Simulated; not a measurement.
# Barriers and T(E) in SiC/BP/Hf, part 4 of 5

Is SiC/BP/Hf a contact for electrons or for holes? The semiconductor is SiC zinc blende(111), undoped, with its far face capped by hydrogen, and the metal is Hf hcp(0001), with BP zinc blende(111) between them (whole bilayers). After relaxation the nearest pair at the metal is Hf–B at 2.57 Å, at a slant. The common net has a side of 3.097 Å, which strains the semiconductor by +0.0 %, the layer between by -3.7 % and the metal by -3.2 %, against typed lattice constants near PBE's. The first steps treat the bulk crystals alone.

PBE DFT, plane waves, PAW files (the session's first sound run).

So far, channels of the lower lead: step 5 (the contact's transmission, atomic planes in the barrier 4 …) 0.00926.

**6. T(E) from the semiconductor into the metal, atomic planes in the barrier 6, gap between the electrodes 10.15 Å**

Level of this step: PBE DFT, plane waves, PAW files; ballistic transmission by layer matching between semi-infinite leads.

System of this step: SiC/BP/Hf. The cell holds 33 atoms: 7 C, 7 Si, 3 P, 3 B, 12 Hf and 1 H. Cell: a = 3.097 Å, b = 3.097 Å, c = 69.573 Å, α = 90.0°, β = 90.0°, γ = 120.0°. Regions: left electrode, 14 atoms (7 C and 7 Si); barrier, 6 atoms (3 P and 3 B); right electrode, 12 atoms (12 Hf). Vacuum lies along c.

A thicker layer between them.

The input, input.yaml:

```yaml
crystal:
  lattice:
    - [3.097, 0.0, 0.0]
    - [-1.5485, 2.6820806755, 0.0]
    - [0.0, 0.0, 69.5725164266]
  atoms:
    - { symbol: C, position: [0.66666667, 0.33333333, 0.1164252842] }
    - { symbol: Si, position: [0.0, 0.0, 0.1255109026] }
    - { symbol: C, position: [0.0, 0.0, 0.1527711369] }
    - { symbol: Si, position: [0.33333333, 0.66666667, 0.1618567553] }
    - { symbol: C, position: [0.33333333, 0.66666667, 0.1891169895] }
    - { symbol: Si, position: [0.66666667, 0.33333333, 0.1982026079] }
    - { symbol: C, position: [0.66666667, 0.33333333, 0.2254628422] }
    - { symbol: Si, position: [0.0, 0.0, 0.2345484606] }
    - { symbol: C, position: [0.0, 0.0, 0.2618086949] }
    - { symbol: Si, position: [0.33333333, 0.66666667, 0.2708943132] }
    - { symbol: C, position: [0.33333333, 0.66666667, 0.2981545475] }
    - { symbol: Si, position: [0.66666667, 0.33333333, 0.3072401659] }
    - { symbol: C, position: [0.66666667, 0.33333333, 0.3348065622] }
    - { symbol: Si, position: [0.0, 0.0, 0.3433017396] }
    - { symbol: P, position: [0.0, 0.0, 0.3763955318] }
    - { symbol: B, position: [0.33333333, 0.66666667, 0.3862019625] }
    - { symbol: P, position: [0.33333333, 0.66666667, 0.4145768517] }
    - { symbol: B, position: [0.66666667, 0.33333333, 0.4242391882] }
    - { symbol: P, position: [0.66666667, 0.33333333, 0.4528121997] }
    - { symbol: B, position: [0.0, 0.0, 0.4625565692] }
    - { symbol: Hf, position: [0.33333333, 0.66666667, 0.4891507397] }
    - { symbol: Hf, position: [0.66666667, 0.33333333, 0.5253223655] }
    - { symbol: Hf, position: [0.33333333, 0.66666667, 0.5631181287] }
    - { symbol: Hf, position: [0.66666667, 0.33333333, 0.6004811763] }
    - { symbol: Hf, position: [0.33333333, 0.66666667, 0.6378442238] }
    - { symbol: Hf, position: [0.66666667, 0.33333333, 0.6752072714] }
    - { symbol: Hf, position: [0.33333333, 0.66666667, 0.712570319] }
    - { symbol: Hf, position: [0.66666667, 0.33333333, 0.7499333666] }
    - { symbol: Hf, position: [0.33333333, 0.66666667, 0.7872964141] }
    - { symbol: Hf, position: [0.66666667, 0.33333333, 0.8246594617] }
    - { symbol: Hf, position: [0.33333333, 0.66666667, 0.8620225093] }
    - { symbol: Hf, position: [0.66666667, 0.33333333, 0.8993855568] }
    - { symbol: H, position: [0.66666667, 0.33333333, 0.1006144432] }
kpoints:
  mp_grid: { grid: [12, 12, 1] }
scf:
  occupations: { method: fermi_dirac, width: 0.1 }
  max_iter: 150
hamiltonian:
  xc: pbe
efield:
  axis: 3
  dipole_correction: true
output:
  transmission:
    kmesh: [18, 18]
    e_range: [-2.5, 2.5]
    de: 0.05
    leads: [[5, 7], [26, 28]]
  dos: { projected: true, e_range: [-6, 5], de: 0.05 }
  write_potential: true
  write_density: true
  volumetric_format: npy
```

Launch:

```
$ dft run input.yaml --threads 4 --pin off --max-ram 16384MiB --backend cpu --events-out ev --progress --plain --runs-dir out
```

Numbers of over 12 decimals in the logs are rounded to 6 here.

Log:

```text
[...]
Crystal: 33 atoms, lattice volume = 577.897 Å³
Basis set: ecut = 420 eV, 11261 PW (Γ)
Bands: 236, of which v1, the nominal top of the filled ones, is band 197 counted from 1 (196 counted from 0)
Symmetry: 6 space group operations
[...]
k-points: 19 of 144 (time reversal used)
[...]
SCF iter   1: F=—  HF=-197618.305610 eV  |F-HF|=—  |Δ(HF+E_count)|=         —  Δρ=7.77e-3  dr2=6.13e1  ethr=1.77e-3  p=-0.097 e·Å  D=-3.04e-2 V/Å  ΔV_dip=2.12 eV  dr2_dipole=4.42e0  V_vac-E_F(+/−)=4.67/2.64 eV  ⟨swp⟩=7.7  Hψ=19779  notcnv=0  defer=57
[...]
SCF iter  16: F=-197617.958439 eV  HF=-197617.958439 eV  |F-HF|=1.42e-8  |Δ(HF+E_count)|=   8.12e-9  Δρ=8.31e-7  dr2=2.18e-8  ethr=2.54e-11  p=-0.073 e·Å  D=-2.27e-2 V/Å  ΔV_dip=1.58 eV  dr2_dipole=1.34e-9  V_vac-E_F(+/−)=4.31/2.82 eV  ⟨swp⟩=15.8  Hψ=14884  notcnv=0
[...]
SCF 1 converged in 16 iterations: F = -197617.958439 eV  dr2 = 2.18e-8
[...]
transmission: 217 of 2146 steps passed
transmission: 433 of 2146 steps passed
[...]
transmission: 2146 of 2146 steps passed
[...]
SCF converged after 16 iterations
Free energy (F): -197617.958439 eV
[...]
Internal energy: -197617.547308 eV  (E = F + TS)
E sigma→0 (E₀):  -197617.752874 eV
Entropy (-TS):   -0.411131 eV (-12.459 meV/atom)
Fermi energy:    12.676385 eV
Dipole field:    D = -0.022740 V/Å  (p = -0.072625 e·Å, saw-weighted, corrected)
Work function:   Φ+ = 4.3085 eV (in doubt: plateau slope 6.0e-1 eV/Å)   Φ− = 2.8188 eV
[...]
--- Band table (eV; the first three rows and the last of 19) ---
  k-point 0: bands = [... 193 lower, 13.1493, 13.3639, 13.5165, 13.5945, 13.9285, 13.9285, 13.9323, 13.9323, ... 35 higher]
  k-point 1: bands = [... 193 lower, 13.1597, 13.3148, 13.3483, 13.4254, 13.6649, 13.6878, 13.7683, 13.8104, ... 35 higher]
  k-point 2: bands = [... 193 lower, 12.8163, 12.8611, 12.9230, 13.0397, 13.1480, 13.2405, 13.3464, 13.5493, ... 35 higher]
  k-point 18: bands = [... 193 lower, 11.4378, 11.7507, 11.7534, 12.5918, 12.5949, 12.6390, 12.6508, 12.7227, ... 35 higher]
--- Transmission ---
  basis      : 73 plane waves across, 58 finite elements along
  points     : 37, standing for a mesh of 18 x 18
[...]
channels       : 9.259259e-3 a spin
[...]
slowest decay  : 0.0573 /Å at (0.4444, 0.0000)
[...]
channels       : 6.296296e-1 a spin
[...]
slowest decay  : 0.0567 /Å at (0.2222, 0.0000)
  junction   : crystal 0 to crystal 1, 16.95 to 46.37 Å
    transmission   : 0.000000e0 a spin
[...]
```

The job ended after 6.5 min (4 threads of Arm Neoverse V1, shared host; peak memory 4.5 GiB).

This step gave:

| Quantity | Value |
| --- | --- |
| free energy | -197617.9584 eV |
| Fermi energy | 12.68 eV |
| potential step in the lower lead | 119.1 meV |
| potential step in the upper lead | 7.7 meV |

One spin. Table of transmission, zone mean by energy, zero at the Fermi level:

```tsv
energy (eV)	transmission, zone mean
-2.400	0.103
-2.200	0.0209
-2.000	0.00727
-1.800	0
-1.600	0
-1.400	0
-1.200	0
-1.000	0
-0.800	0
-0.600	0
-0.400	0
-0.200	0
0.000	0
0.200	0
0.400	0
0.600	4.7e-4
0.800	0.0191
1.000	0.0620
1.100	0.0644
1.200	0.0312
1.400	0.0573
1.600	0.152
1.800	0.266
2.000	0.281
2.100	0.293
2.200	0.224
2.400	0.335
```

One spin. Open channels, zone mean against energy, zero at the Fermi level:

```tsv
energy (eV)	lower lead	upper lead
-2.50	1.08	0.667
-2.35	0.861	0.639
-2.25	0.75	0.583
-2.10	0.583	0.627
-1.95	0.435	0.590
-1.80	0.306	0.552
-1.70	0.287	0.491
-1.55	0.120	0.664
-1.40	0	0.719
-1.30	0	0.941
-1.15	0	1.12
-1.00	0	1.25
-0.90	0	1.31
-0.75	0	1.34
-0.60	0	1.01
-0.45	0	0.481
-0.35	0	0.5
-0.20	0	0.451
-0.05	0.00926	0.648
0.00	0.00926	0.630
0.05	0.0278	0.667
0.20	0.0648	1.06
0.35	0.0648	1.23
0.45	0.120	1.23
0.60	0.139	1.26
0.75	0.176	1.22
0.90	0.213	1.18
1.00	0.269	1.06
1.15	0.306	0.935
1.30	0.343	0.790
1.40	0.343	0.765
1.55	0.435	0.793
1.70	0.509	0.830
1.80	0.528	0.886
1.95	0.602	0.948
2.10	0.602	1.11
2.25	0.639	1.15
2.35	0.769	1.09
2.50	0.843	1.05
```

Projected DOS an atom over height of the atomic layer and energy from the Fermi level. Layers: H C Si C Si C Si C Si C Si C Si C Si P B P B P B Hf Hf Hf Hf Hf Hf Hf Hf Hf Hf Hf Hf; projections on atoms miss part of the total, and the computed bands can run out at the top of the range; a column is the mean of 3 neighbouring layers, the last of those left over.

Values in states/eV, 22 rows by 11 columns, each cell a mean:
```
0.11 0.09 0.07 0.07 0.10 0.08 0.08 0.27 0.28 0.26 0.26
0.15 0.13 0.14 0.12 0.18 0.26 0.15 0.44 0.42 0.43 0.39
0.25 0.26 0.27 0.20 0.32 0.33 0.33 0.57 0.51 0.52 0.74
0.22 0.28 0.40 0.31 0.40 0.37 0.33 0.71 0.66 0.66 0.89
0.17 0.15 0.17 0.21 0.39 0.41 0.34 0.76 0.64 0.64 0.80
0.11 0.14 0.17 0.15 0.30 0.33 0.28 0.94 0.82 0.81 1.02
0.04 0.09 0.10 0.11 0.22 0.24 0.21 1.13 1.04 1.04 0.99
0.02 0.07 0.08 0.09 0.19 0.20 0.15 0.99 1.12 1.12 0.98
0.01 0.04 0.05 0.04 0.09 0.11 0.16 1.43 1.46 1.45 1.56
0.00 0.01 0.02 0.03 0.09 0.07 0.07 1.05 1.39 1.42 1.36
0.00 0.00 0.01 0.03 0.08 0.04 0.06 0.59 0.59 0.61 1.15
0.00 0.00 0.00 0.00 0.01 0.02 0.17 1.51 1.40 1.38 1.25
0.02 0.01 0.00 0.00 0.00 0.04 0.14 0.99 1.14 1.14 1.26
0.15 0.17 0.10 0.09 0.02 0.09 0.16 0.66 0.75 0.74 0.63
0.22 0.40 0.27 0.31 0.08 0.21 0.26 0.81 0.88 0.90 0.80
0.32 0.65 0.44 0.51 0.16 0.29 0.37 0.76 0.77 0.76 0.81
0.34 0.61 0.41 0.64 0.34 0.45 0.44 0.69 0.70 0.70 0.65
0.33 0.64 0.47 0.61 0.42 0.44 0.37 0.50 0.59 0.59 0.47
0.32 0.60 0.49 0.60 0.39 0.51 0.39 0.25 0.24 0.25 0.23
0.32 0.59 0.46 0.60 0.54 0.57 0.49 0.23 0.25 0.26 0.23
0.31 0.40 0.34 0.45 0.48 0.42 0.40 0.15 0.14 0.14 0.14
0.36 0.32 0.32 0.39 0.39 0.44 0.42 0.13 0.12 0.12 0.12
```
Columns: height of the atomic layer (Å) from 7.94 to 60.0 (not evenly spaced); rows upwards: energy from the Fermi level (eV) from -6 to 5.05.

The semiconductor's channels close between -1.50 and -0.05 eV. In the worse lead the potential repeats within 119 meV, which the program flags as too much for a lead, so a field runs through the lead, as a polar stacking gives, or the lead is short. At one or more of this run's solves the program warned of density in the dipole ramp over its bound, where dipole, forces and levels can be off.

**7. T(E) from the semiconductor into the metal, atomic planes in the barrier 8, gap between the electrodes 12.81 Å**

System of this step: SiC/BP/Hf. The cell holds 35 atoms: 7 C, 7 Si, 4 P, 4 B, 12 Hf and 1 H. Its edges and angles: a = 3.097 Å, b = 3.097 Å, c = 72.233 Å, α = 90.0°, β = 90.0°, γ = 120.0°. Regions: left electrode, 14 atoms (7 C and 7 Si); barrier, 8 atoms (4 P and 4 B); right electrode, 12 atoms (12 Hf). Vacuum lies along c.

A thicker layer between them.

The input, input.yaml:

```yaml
crystal:
  lattice:
    - [3.097, 0.0, 0.0]
    - [-1.5485, 2.6820806755, 0.0]
    - [0.0, 0.0, 72.23264581]
  atoms:
    - { symbol: C, position: [0.66666667, 0.33333333, 0.1121376617] }
    - { symbol: Si, position: [0.0, 0.0, 0.1208886818] }
    - { symbol: C, position: [0.0, 0.0, 0.1471449967] }
    - { symbol: Si, position: [0.33333333, 0.66666667, 0.1558960168] }
    - { symbol: C, position: [0.33333333, 0.66666667, 0.1821523317] }
    - { symbol: Si, position: [0.66666667, 0.33333333, 0.1909033518] }
    - { symbol: C, position: [0.66666667, 0.33333333, 0.2171596667] }
    - { symbol: Si, position: [0.0, 0.0, 0.2259106868] }
    - { symbol: C, position: [0.0, 0.0, 0.2521670018] }
    - { symbol: Si, position: [0.33333333, 0.66666667, 0.2609180219] }
    - { symbol: C, position: [0.33333333, 0.66666667, 0.2871743368] }
    - { symbol: Si, position: [0.66666667, 0.33333333, 0.2959253569] }
    - { symbol: C, position: [0.66666667, 0.33333333, 0.3224765587] }
    - { symbol: Si, position: [0.0, 0.0, 0.3306588821] }
    - { symbol: P, position: [0.0, 0.0, 0.3625339211] }
    - { symbol: B, position: [0.33333333, 0.66666667, 0.371979208] }
    - { symbol: P, position: [0.33333333, 0.66666667, 0.3993091281] }
    - { symbol: B, position: [0.66666667, 0.33333333, 0.4086156275] }
    - { symbol: P, position: [0.66666667, 0.33333333, 0.4361363737] }
    - { symbol: B, position: [0.0, 0.0, 0.445442873] }
    - { symbol: P, position: [0.0, 0.0, 0.4729636192] }
    - { symbol: B, position: [0.33333333, 0.66666667, 0.4823491304] }
    - { symbol: Hf, position: [0.66666667, 0.33333333, 0.5079639109] }
    - { symbol: Hf, position: [0.0, 0.0, 0.5428034353] }
    - { symbol: Hf, position: [0.66666667, 0.33333333, 0.5792072846] }
    - { symbol: Hf, position: [0.0, 0.0, 0.6151943541] }
    - { symbol: Hf, position: [0.66666667, 0.33333333, 0.6511814235] }
    - { symbol: Hf, position: [0.0, 0.0, 0.687168493] }
    - { symbol: Hf, position: [0.66666667, 0.33333333, 0.7231555624] }
    - { symbol: Hf, position: [0.0, 0.0, 0.7591426319] }
    - { symbol: Hf, position: [0.66666667, 0.33333333, 0.7951297013] }
    - { symbol: Hf, position: [0.0, 0.0, 0.8311167708] }
    - { symbol: Hf, position: [0.66666667, 0.33333333, 0.8671038402] }
    - { symbol: Hf, position: [0.0, 0.0, 0.9030909096] }
    - { symbol: H, position: [0.66666667, 0.33333333, 0.0969090904] }
kpoints:
  mp_grid: { grid: [12, 12, 1] }
scf:
  occupations: { method: fermi_dirac, width: 0.1 }
  max_iter: 150
hamiltonian:
  xc: pbe
efield:
  axis: 3
  dipole_correction: true
output:
  transmission:
    kmesh: [18, 18]
    e_range: [-2.5, 2.5]
    de: 0.05
    leads: [[5, 7], [28, 30]]
  dos: { projected: true, e_range: [-6, 5], de: 0.05 }
  write_potential: true
  write_density: true
  volumetric_format: npy
```

Log:

```text
[...]
Crystal: 35 atoms, lattice volume = 599.994 Å³
Basis set: ecut = 420 eV, 11677 PW (Γ)
Bands: 241, of which v1, the nominal top of the filled ones, is band 201 counted from 1 (200 counted from 0)
Symmetry: 6 space group operations
[...]
k-points: 19 of 144 (time reversal used)
[...]
points     : 37, standing for a mesh of 18 x 18
[...]
channels       : 9.259259e-3 a spin
[...]
slowest decay  : 0.0563 /Å at (0.4444, 0.0000)
[...]
channels       : 6.296296e-1 a spin
[...]
slowest decay  : 0.0567 /Å at (0.2222, 0.0000)
  junction   : crystal 0 to crystal 1, 16.95 to 49.03 Å
    transmission   : 0.000000e0 a spin
[...]
[key lines of the parts left out:]
SCF converged after 14 iterations
Free energy (F): -198530.303796 eV
Fermi energy:    12.606449 eV
Dipole field:    D = -0.021608 V/Å  (p = -0.071649 e·Å, saw-weighted, corrected)
Work function:   Φ+ = 4.2098 eV (in doubt: plateau slope 1.1e0 eV/Å)   Φ− = 2.8248 eV (in doubt: plateau slope 1.1e-2 eV/Å)
```

Elapsed: 6.7 min, on 4 threads; peak memory 4.8 GiB.

The semiconductor's channels close between -1.50 and -0.05 eV. In the worse lead the potential repeats within 118 meV, which the program flags as too much for a lead, so a field runs through the lead, as a polar stacking gives, or the lead is short. At one or more of this run's solves the program warned of density in the dipole ramp over its bound, where dipole, forces and levels can be off.

**8. Side by side**

Times are for 4 threads of Arm Neoverse V1, shared host. Results by setting:

```tsv
no.	gap between the electrodes (Å)	potential step in the lower lead (meV)	time	memory (GiB)
1	7.49	121.8	5.7 min	4.3
2	10.15	119.1	6.5 min	4.5
3	12.81	117.7	6.7 min	4.8
```

The runs together. The transmission, zone mean by energy, zero at the Fermi level:

```tsv
energy (eV)	7.49	10.15	12.81
-2.50	0.143	0.126	0.139
-2.35	0.110	0.0887	0.0815
-2.25	0.0347	0.0288	0.0295
-2.10	0.0159	0.0125	0.0114
-1.95	0.00386	0.00459	0.00719
-1.80	0	0	0
-1.70	0	0	0
-1.55	0	0	0
-1.40	0	0	0
-1.30	0	0	0
-1.15	0	0	0
-1.00	0	0	0
-0.90	0	0	0
-0.75	0	0	0
-0.60	0	0	0
-0.45	0	0	0
-0.35	0	0	0
-0.20	0	0	0
-0.05	0	0	0
0.00	0	0	0
0.05	0	0	0
0.20	0	0	0
0.35	0	0	0
0.45	0	0	0
0.60	9.8e-4	4.7e-4	4.3e-4
0.75	0.0212	0.0282	0.0375
0.90	0.0429	0.0513	0.0592
1.00	0.0438	0.0620	0.0731
1.15	0.0662	0.0598	0.0436
1.30	0.0630	0.0585	0.0654
1.40	0.0585	0.0573	0.0742
1.55	0.0916	0.0992	0.104
1.70	0.181	0.207	0.226
1.80	0.237	0.266	0.295
1.95	0.285	0.278	0.312
2.10	0.285	0.293	0.258
2.25	0.285	0.226	0.302
2.35	0.303	0.295	0.292
2.50	0.358	0.397	0.293
```

(Continued in part 5 of 5.)

[Logs are printed without paths, hosts, clocks, repeated set-up lines and the standing remarks that a program may print on its own settings, such as how far it seeks lower states.]

[Hosts, paths, dates, database ids (printed as entryN), source tags and the programs' standing remarks are cut or masked in the printed files.]
